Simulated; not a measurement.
## How CdTe (F-43m) expands on warming

How much does CdTe expand with temperature?

Program: an electronic-structure code. Level of theory: DFT RPBE, scalar-relativistic, plane waves, PAW. Results are calculated unless marked as measured.

The database entry behind the starting cell differs from later determinations by our own check (an axis about 1.1 % short against later determinations), so it need not match the best structure at ambient conditions.

### Step 1. Starting point

Symmetry: F-43m, No. 216, cubic system. The conventional cell has a = 6.410 Å, b = 6.410 Å, c = 6.410 Å, α = 90.00°, β = 90.00°, γ = 90.00°. Cd has 4 Te at 2.78 Å nearest. Nearest to Te lie 4 Cd at 2.78 Å. Farther neighbours and most contacts between anions are not listed.

### Step 2. A first coarse run

A cheap single point shows whether the cell is a metal or an insulator and how far it is from rest; that sets the k-mesh and the occupations of what follows.

The input, input.yaml:

```yaml
crystal:
  lattice:
    - [0.0, 3.205, 3.205]
    - [3.205, 0.0, 3.205]
    - [3.205, 3.205, 0.0]
  atoms:
    - { symbol: Cd, position: [0.0, 0.0, 0.0] }
    - { symbol: Te, position: [0.25, 0.25, 0.25] }
kpoints:
  mp_grid: { grid: [6, 6, 6] }
hamiltonian:
  xc: rpbe
scf:
  occupations: { method: gaussian, width: 0.1 }
output:
  forces: true
  stress: true
  eigenvalues: true
```

Started as:

```sh
$ dft run input.yaml --threads 4 --pin off --max-ram 8192MiB --backend cpu --events-out ev --progress --plain --runs-dir out
```

Numbers of over 12 decimals in the logs are rounded to 6 here.

The program printed:

```text
Engine: dft, aarch64-unknown-linux-gnu
Pseudopotentials: kind: paw
Pseudopotential: Cd, paw, valence charge 20, recommended cutoff 420 eV (normal), Cd.paw
Pseudopotential: Te, paw, valence charge 16, recommended cutoff 420 eV (normal), Te.paw
Functional definition: RPBE
  parameter kappa = 0.804
  parameter beta = 0.066725
  exchange = rpbe_x(kappa = kappa, mu = beta*pi^2/3)
  correlation = pbe_c(beta = beta)
Crystal: 2 atoms, lattice volume = 65.844 Å³
Basis set: ecut = 420 eV, 1243 PW (Γ), exchange–correlation on 64×64×64 points (8 copies of the dense FFT grid, shifted against one another)
Bands: 22, of which v1, the nominal top of the filled ones, is band 18 counted from 1 (17 counted from 0)
Symmetry: 24 space group operations
Space group: F-43m (ITA 216), of the structure as read, at distance tolerance 4.0e-5 Å
k-points: 16 of 216 (time reversal used)
Non-local potential: Cd, projectors of the file, l = 0: 3, l = 1: 2, l = 2: 2, l = 3: 1
Non-local potential: Te, projectors of the file, l = 0: 2, l = 1: 2, l = 2: 2, l = 3: 2
PAW form: soft (Blöchl's): semilocal exchange-correlation on the pseudo side does not see the compensation charge
PAW frozen core: Cd, regenerated for the run's functional, and the local potential with it (the file was generated under x = pbe(κ = 0.804, μ = 0.219515), c = pbe(β = 0.066725))
PAW frozen core: Te, regenerated for the run's functional, and the local potential with it (the file was generated under x = pbe(κ = 0.804, μ = 0.219515), c = pbe(β = 0.066725))
PAW one-centre angular grid: Cd, 590 points (default); XC on 64 Gauss nodes
PAW one-centre angular grid: Te, 590 points (default); XC on 64 Gauss nodes
Initial density: superposition of atomic densities (neutral atoms: chi_scale 0, normalization atom), corrected by the library's trained network
Initial wavefunctions: pseudopotential atomic-orbital guess
Functional: x = rpbe, c = pbe(β = 0.066725)
SCF iter   1: F=—  HF=-15252.390435 eV  |F-HF|=—  |Δ(HF+E_count)|=         —  Δρ=2.65e-3  dr2=3.56e-3  ethr=1.77e-3  ⟨swp⟩=5.9  Hψ=1641  notcnv=0
preconditioner: auto → none  [insulator: Δε(μ)=1.010 eV  Ē_g=11.669 eV  σ=0.100 eV  W_gap=1.00  n_scr=14 (ndim 8)  ℏωp=19.4 eV  f_vac=0.179  D(μ)=0.00/eV (n_scr^D=0)  ε∞_Penn≈3.8]
SCF iter   2: F=—  HF=-15252.389734 eV  |F-HF|=—  |Δ(HF+E_count)|=   7.01e-4  Δρ=1.00e-3  dr2=4.49e-4  ethr=9.88e-6  ⟨swp⟩=2.0  Hψ=754  notcnv=0
SCF iter   3: F=—  HF=-15252.389662 eV  |F-HF|=—  |Δ(HF+E_count)|=   7.15e-5  Δρ=3.80e-4  dr2=4.06e-5  ethr=1.25e-6  ⟨swp⟩=2.1  Hψ=569  notcnv=0
SCF iter   4: F=—  HF=-15252.389717 eV  |F-HF|=—  |Δ(HF+E_count)|=   5.42e-5  Δρ=8.14e-5  dr2=3.56e-6  ethr=1.13e-7  ⟨swp⟩=2.0  Hψ=496  notcnv=0
iter 5 did not close the SCF: its close was put off for the readings that it lacked (scf_convergence_deferred on its scf_iter line)
SCF iter   5: F=-15252.389720 eV  HF=-15252.389720 eV  |F-HF|=2.75e-7  |Δ(HF+E_count)|=   3.24e-6  Δρ=1.36e-5  dr2=9.67e-8  ethr=9.88e-9  ⟨swp⟩=2.0  Hψ=496  notcnv=0
SCF iter   6: F=-15252.389720 eV  HF=-15252.389720 eV  |F-HF|=2.66e-8  |Δ(HF+E_count)|=   3.08e-7  Δρ=3.48e-6  dr2=5.07e-9  ethr=2.69e-10  ⟨swp⟩=3.2  Hψ=1411  notcnv=0
SCF 1 converged in 6 iterations: F = -15252.389720 eV  dr2 = 5.07e-9
  greatest PAW one-centre occupation: 1.000 electrons in one spin orbital (limit 2), on the Cd atom at site 0 (counted from 0), in its partial waves of l = 0
SCF converged after 6 iterations
Free energy (F): -15252.389720 eV
Harris-Foulkes:  -15252.389720 eV  (|F-HF|=2.66e-8)
Internal energy: -15252.389720 eV  (E = F + TS)
E sigma→0 (E₀):  -15252.389720 eV
Fermi energy:    8.572535 eV
--- Per-component energies (eV) ---
  E_band       = -771.636271
  E_kinetic    = 686.329514
  E_local      = -5346.860481  (includes V_loc(G=0)·N_el)
  E_nonlocal   = -278.785216
  E_hartree    = 2706.723280
  E_xc         = -302.125122
  E_vxc        = -326.412924  (∫ρ·V_xc dr)
  E_paw        = -8762.775030  (= ΣΔE_a)
  E_vpaw       = -919.351192  (= ΣTr[D̂ρ^β])
  E_aug_tail   = -0.000199  (compensation charges beyond the density's cutoff)
  E_ewald      = -3954.745301
  E_core_change = -0.151164  (= ΣΔE_core)
  E_smearing   = -0.000000  (= −TS)
  E_closure    = 0.000000  (closes the sum)
  Σ components = -15252.389720   (vs F -15252.389720, Δ=0.00e0)
--- Forces (eV/Å), atoms counted from 1 ---
  atom   1  Cd     0.00000000    -0.00000000     0.00000000
  atom   2  Te    -0.00000000     0.00000000     0.00000000
  max |Σ_I F_I| component: 1.27e-16 eV/Å
--- Stress (GPa, compression-positive) ---
        6.008919      -0.000000      -0.000000
       -0.000000       6.008919       0.000000
       -0.000000       0.000000       6.008919
  P = ⅓ Tr σ = 6.0089 GPa (60.089 kbar)
--- Band table (eV; the first three rows and the last of 16) ---
  k-point 0: bands = [... 14 lower, -0.0649, 8.0549, 8.0549, 8.0549, 9.0796, 12.7074, 12.7074, 12.7074]
  k-point 1: bands = [... 14 lower, -0.0662, 6.3218, 7.8140, 7.8140, 10.1038, 12.9129, 13.0593, 13.0593]
  k-point 2: bands = [... 14 lower, 0.0428, 4.3943, 7.4123, 7.4123, 10.1387, 13.3538, 13.3538, 14.5679]
  k-point 15: bands = [... 14 lower, 0.5446, 3.7222, 5.7490, 5.8367, 11.8969, 11.9603, 14.9167, 15.2182]
```

Run time: 1.2 s. Hardware: 4 threads of Arm Neoverse V2, shared host; peak memory 0.34 GiB.

In the SCF lines HF is the Harris–Foulkes energy and dr2 the Hartree energy of the density residual, in eV; the loop may stop once dr2 is under the threshold and the program's other checks hold. Hψ counts applications of the Hamiltonian.

This step gave:

* pressure: 6.009 GPa
* gap on the k-mesh: 1.025 eV
* volume per atom: 32.92 Å³

The start is under 6.0 GPa at this level and looks like an insulator or semiconductor on this mesh.

### Step 3. Finding the static equilibrium

The vibrations must be taken about the equilibrium of this functional, not about the starting cell, so the structure is relaxed.

input.yaml, the sections that differ from step 2:

```yaml
kpoints:
  mp_grid: { grid: [8, 8, 8] }
scf:
  occupations: { method: gaussian, width: 0.02 }
relax:
  adjacent_minimum: "off"
  f_tol: 0.005
  max_steps: 80
  cell: { stress_tol: 0.05 }
# crystal, hamiltonian, output: as in step 2
```

The program printed:

```text
[...]
Crystal: 2 atoms, lattice volume = 65.844 Å³
Basis set: ecut = 420 eV, 1243 PW (Γ), exchange–correlation on 64×64×64 points (8 copies of the dense FFT grid, shifted against one another)
Bands: 22, of which v1, the nominal top of the filled ones, is band 18 counted from 1 (17 counted from 0)
Symmetry: 24 space group operations
[...]
k-points: 29 of 512 (time reversal used)
[...]
SCF iter   1: F=—  HF=-15252.395436 eV  |F-HF|=—  |Δ(HF+E_count)|=         —  Δρ=2.64e-3  dr2=3.67e-3  ethr=1.77e-3  ⟨swp⟩=6.3  Hψ=3074  notcnv=0
[...]
SCF iter   6: F=-15252.394656 eV  HF=-15252.394656 eV  |F-HF|=3.14e-8  |Δ(HF+E_count)|=   3.52e-7  Δρ=3.36e-6  dr2=4.72e-9  ethr=2.41e-10  ⟨swp⟩=3.0  Hψ=2422  notcnv=0
SCF 1 converged in 6 iterations: F = -15252.394656 eV  dr2 = 4.72e-9
[...]
relax step   1: F+E_penalty+E_count = -15252.39465582 eV  Δ(F+E_penalty+E_count) = +0.000e0 eV  max|allowed force component| = 9.714e-17 eV/Å  Δτ_max = 0.0000 Å  P = +5.989 GPa  Ω = 65.844 Å³  (6 SCF iters, dr2 threshold 1.00e-7 eV, accepted)
Crystal: 2 atoms, lattice volume = 75.950 Å³
Basis set: ecut = 420 eV, 1459 PW (Γ), exchange–correlation on 64×64×64 points (8 copies of the dense FFT grid, shifted against one another)
[...]
iter 1 solved again at ethr=1.43e-5 eV; its pass at ethr=3.10e-3 eV (dr2=5.15e-3 eV) is discarded
[...]
SCF iter   6: F=-15252.555819 eV  HF=-15252.555818 eV  |F-HF|=2.42e-7  |Δ(HF+E_count)|=   4.00e-6  Δρ=6.73e-6  dr2=3.87e-8  ethr=5.56e-10  ⟨swp⟩=7.2  Hψ=2977  notcnv=0
SCF 2 converged in 6 iterations: F = -15252.555819 eV  dr2 = 3.87e-8
relax step   2: F+E_penalty+E_count = -15252.55581868 eV  Δ(F+E_penalty+E_count) = -1.612e-1 eV  max|allowed force component| = 3.238e-17 eV/Å  Δτ_max = 0.0000 Å  P = -0.039 GPa  Ω = 75.950 Å³  energy of the carried Pulay correction = -2.253e-3 eV  (6 SCF iters, dr2 threshold 2.00e-7 eV, accepted)
[...]
SCF iter   7: F=-15252.557581 eV  HF=-15252.557581 eV  |F-HF|=3.31e-10  |Δ(HF+E_count)|=  7.02e-10  Δρ=1.19e-7  dr2=5.77e-12  ethr=1.00e-12  ⟨swp⟩=7.0  Hψ=2960  notcnv=0
SCF 3 converged in 7 iterations: F = -15252.557581 eV  dr2 = 5.77e-12
relax step   3: F+E_penalty+E_count = -15252.55758104 eV  Δ(F+E_penalty+E_count) = -1.762e-3 eV  max|allowed force component| = 2.197e-17 eV/Å  Δτ_max = 0.0000 Å  P = -0.050 GPa  Ω = 75.950 Å³  stress off target by 4.97e-2 GPa  SCF on the basis re-selected at this cell (its energy is not comparable with the rows above)  (7 SCF iters)
basis re-selected at this cell: Δ(F+E_penalty+E_count) = -1.762e-3 eV, ΔP = -0.011 GPa vs the last step (what re-selecting the basis moved, of the pressure what is left beyond the Pulay correction that the steps carried, after the strain that the cell walked since its last selection, with what the two solves' SCF thresholds leave and, on support functions, any second-order correction that the steps lacked; it is no m [...]
SCF converged after 7 iterations
Free energy (F): -15252.557581 eV
[...]
Internal energy: -15252.557581 eV  (E = F + TS)
E sigma→0 (E₀):  -15252.557581 eV
Fermi energy:    6.422699 eV
[...]
--- Stress (GPa, compression-positive) ---
       -0.049732      -0.000000      -0.000000
       -0.000000      -0.049732       0.000000
       -0.000000       0.000000      -0.049732
  P = ⅓ Tr σ = -0.0497 GPa (-0.497 kbar)
--- Band table (eV; the first three rows and the last of 29) ---
  k-point 0: bands = [... 14 lower, -1.6672, 6.1227, 6.1227, 6.1227, 6.7219, 10.8591, 10.8591, 10.8591]
  k-point 1: bands = [... 14 lower, -1.6676, 5.0169, 6.0160, 6.0160, 7.5825, 10.8270, 11.0392, 11.0392]
  k-point 2: bands = [... 14 lower, -1.6670, 3.7252, 5.7850, 5.7850, 8.0202, 11.3462, 11.3462, 11.4322]
  k-point 28: bands = [... 14 lower, -1.2302, 2.4772, 4.2445, 4.3903, 10.0330, 10.9886, 11.6613, 12.6277]
--- Relaxed structure (2 steps of the walk, 2 accepted, 1 SCFs on fresh bases) ---
  F+E_penalty+E_count = -15252.55758104 eV   max|allowed force component| = 2.197e-17 eV/Å   (the final SCF, on the basis selected at the relaxed cell)
  cell:  # Å, volume = 75.9504 Å³
    - [0, 3.361244, 3.361244]
    - [3.361244, 0, 3.361244]
    - [3.361244, 3.361244, 0]
  atoms:
    - { symbol: Cd, position: [0, 0, 0] }
    - { symbol: Te, position: [0.25, 0.25, 0.25] }
```

It took 4.6 s on 4 threads; peak memory 0.42 GiB.

The steps of the relaxation:

| step | energy less that of the first step (eV) | largest force component (eV/Å) | pressure (GPa) | volume (Å³) |
| --- | --- | --- | --- | --- |
| 1 | 0.0000 | 0.0000 | 5.99 | 65.84 |
| 2 | -0.1612 | 0.0000 | -0.04 | 75.95 |
| 3* | -0.1629 | 0.0000 | -0.05 | 75.95 |

Relaxation steps marked * repeat the geometry before them on a plane-wave basis chosen anew for their cell, so energy and pressure can jump there.

The run keeps the 24 symmetry operations that it works with, so distortions that break them were not tested.

| conventional cell, symmetrised | before | after | change |
| --- | --- | --- | --- |
| a (Å) | 6.410 | 6.722 | +4.9 % |
| b (Å) | 6.410 | 6.722 | +4.9 % |
| c (Å) | 6.410 | 6.722 | +4.9 % |
| volume (Å³/atom) | 32.92 | 37.98 | +15.3 % |

The relaxed structure:

```xyz
2
Lattice="0.0000 3.3612 3.3612 3.3612 0.0000 3.3612 3.3612 3.3612 0.0000" Properties=species:S:1:pos:R:3 pbc="T T T"
Cd    0.0000    0.0000    0.0000
Te    1.6806    1.6806    1.6806
```

This step gave:

```
pressure          : -0.04973 GPa
gap on the k-mesh : 0.5992 eV
volume per atom   : 37.98 Å³
```

The relaxation ends with a pressure of -0.05 GPa.

### Step 4. A second relaxation

The relaxation is run once more from where the first one ended, as the script does after a large change of volume or of the gap, with mesh and occupations reviewed.

input.yaml, the sections that differ from step 3:

```yaml
crystal:
  lattice:
    - [0.0, 3.36124375, 3.36124375]
    - [3.36124375, 0.0, 3.36124375]
    - [3.36124375, 3.36124375, 0.0]
  atoms:
    - { symbol: Cd, position: [0.0, 0.0, 0.0] }
    - { symbol: Te, position: [0.25, 0.25, 0.25] }
kpoints:
  mp_grid: { grid: [10, 10, 10] }
# hamiltonian, scf, output, relax: as in step 3
```

The program printed:

```text
[...]
Crystal: 2 atoms, lattice volume = 75.950 Å³
Basis set: ecut = 420 eV, 1459 PW (Γ), exchange–correlation on 64×64×64 points (8 copies of the dense FFT grid, shifted against one another)
Bands: 22, of which v1, the nominal top of the filled ones, is band 18 counted from 1 (17 counted from 0)
Symmetry: 24 space group operations
[...]
k-points: 47 of 1000 (time reversal used)
[...]
k-point 46: bands = [... 14 lower, -1.2346, 2.4652, 4.2791, 4.4106, 9.8850, 10.5495, 12.1774, 12.8168]
--- Relaxed structure (1 steps of the walk, 1 accepted, 1 SCFs on fresh bases) ---
[...]
cell:  # Å, volume = 75.9504 Å³
    - [0.0, 3.36124375, 3.36124375]
    - [3.36124375, 0.0, 3.36124375]
    - [3.36124375, 3.36124375, 0.0]
  atoms:
    - { symbol: Cd, position: [0.0, 0.0, 0.0] }
    - { symbol: Te, position: [0.25, 0.25, 0.25] }
[key lines of the parts left out:]
SCF converged after 5 iterations
Free energy (F): -15252.558194 eV
Fermi energy:    6.422311 eV
P = ⅓ Tr σ = -0.0496 GPa (-0.496 kbar)
```

Run time: 4.5 s. Hardware: 4 threads; peak memory 0.45 GiB; 17 s of CPU time.

Little changed from the start: no atom moved by 0.005 Å and no cell edge by 0.1 %.

Numbers from this step:

- pressure: -0.04964 GPa
- gap on the k-mesh: 0.5995 eV

### Step 5. Relaxing to small residual forces and stress

The relaxation is repeated with tighter thresholds on force and stress, since phonons are sensitive to what is left; a change of mesh or smearing in the input moves the cell too.

input.yaml, the sections that differ from step 4:

```yaml
scf:
  occupations: { method: fixed }
relax:
  adjacent_minimum: "off"
  f_tol: 0.001
  max_steps: 60
  cell: { stress_tol: 0.01 }
# crystal, kpoints, hamiltonian, output: as in step 4
```

The program printed:

```text
[...]
Crystal: 2 atoms, lattice volume = 75.950 Å³
Basis set: ecut = 420 eV, 1459 PW (Γ), exchange–correlation on 64×64×64 points (8 copies of the dense FFT grid, shifted against one another)
Bands: 22, of which v1, the nominal top of the filled ones, is band 18 counted from 1 (17 counted from 0)
Symmetry: 24 space group operations
[...]
k-points: 47 of 1000 (time reversal used)
[...]
k-point 46: bands = [... 14 lower, -1.2129, 2.4802, 4.2957, 4.4270, 9.9134, 10.5715, 12.2032, 12.8402]
--- Relaxed structure (2 steps of the walk, 2 accepted, 1 SCFs on fresh bases) ---
[...]
cell:  # Å, volume = 75.8115 Å³
    - [0, 3.359194, 3.359194]
    - [3.359194, 0, 3.359194]
    - [3.359194, 3.359194, 0]
  atoms:
    - { symbol: Cd, position: [0, 0, 0] }
    - { symbol: Te, position: [0.250000, 0.250000, 0.250000] }
[key lines of the parts left out:]
SCF converged after 6 iterations
Free energy (F): -15252.558213 eV
Fermi energy:    6.144881 eV
P = ⅓ Tr σ = 0.0056 GPa (0.056 kbar)
```

Wall time 6.8 s (4 threads); peak memory 0.44 GiB.

Little changed from the start: no atom moved by 0.005 Å and no cell edge by 0.1 %.

This step gave:

```yaml
pressure: 0.005603 GPa
gap_on_the_k_mesh: 0.6047 eV
volume_per_atom: 37.91 Å³
```

The residual pressure is 0.0056 GPa, small enough for phonons.

[end of part 1 of 2]

[Logs are printed without paths, hosts, clocks, repeated set-up lines and the standing remarks that a program may print on its own settings, such as how far it seeks lower states.]

[Hosts, paths, dates, database ids (printed as entryN), source tags and the programs' standing remarks are cut or masked in the printed files.]

[A step with changed settings may run another functional than the one named; its input shows which.]
